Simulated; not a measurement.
```xyz
4
Lattice="1.985 -5.354 0.000 1.985 5.354 0.000 0.000 0.000 3.897" Properties=species:S:1:pos:R:3 pbc="T T T" subject="Sn2SeO (built on the sites of a database entry of SnSe): phonons and vibrational spectra" method="DFT LDA, scalar-relativistic, plane waves, PAW" program="unnamed code" settings_of_one_run="cutoff 420 eV, 12×12×12 k-mesh, Methfessel-Paxton occupations, smearing width 0.2 eV" cost="1 run, 4.6 min in all on 8 threads of Arm Neoverse N1, shared host (the runs of this entry)" notes="The structure was built from a prototype and need not be the compound’s stable phase. With no gap, or one that is small against the smearing, the frequencies hang on the k mesh and the smearing, most of all near Kohn anomalies. Spin-orbit coupling is left out, which can matter for the heavy elements here. The starting cell was built on a prototype and not taken from a measurement, so the phase need not exist. These are harmonic frequencies at zero temperature: anharmonic shifts, linewidths and thermal expansion are left out." space_group_within_0p01_a="Amm2" volume_per_atom="20.7 Å³" electronic_character="no gap on this mesh" highest_optical_mode_at_the_zone_centre_no_lo_to_term="475 cm⁻¹" lowest_optical_zone_centre_mode="-178 cm⁻¹" imaginary_modes_at_gamma_the_only_wavevector_solved="yes"
Sn    1.985   -4.132    0.974
Sn    1.985    3.782    2.922
Se    1.985   -1.392    0.974
O     1.985    1.742    2.922
```

[Logs are printed without paths, hosts, clocks, repeated set-up lines and the standing remarks that a program may print on its own settings, such as how far it seeks lower states.]

[Hosts, paths, dates, database ids (printed as entryN), source tags and the programs' standing remarks are cut or masked in the printed files.]
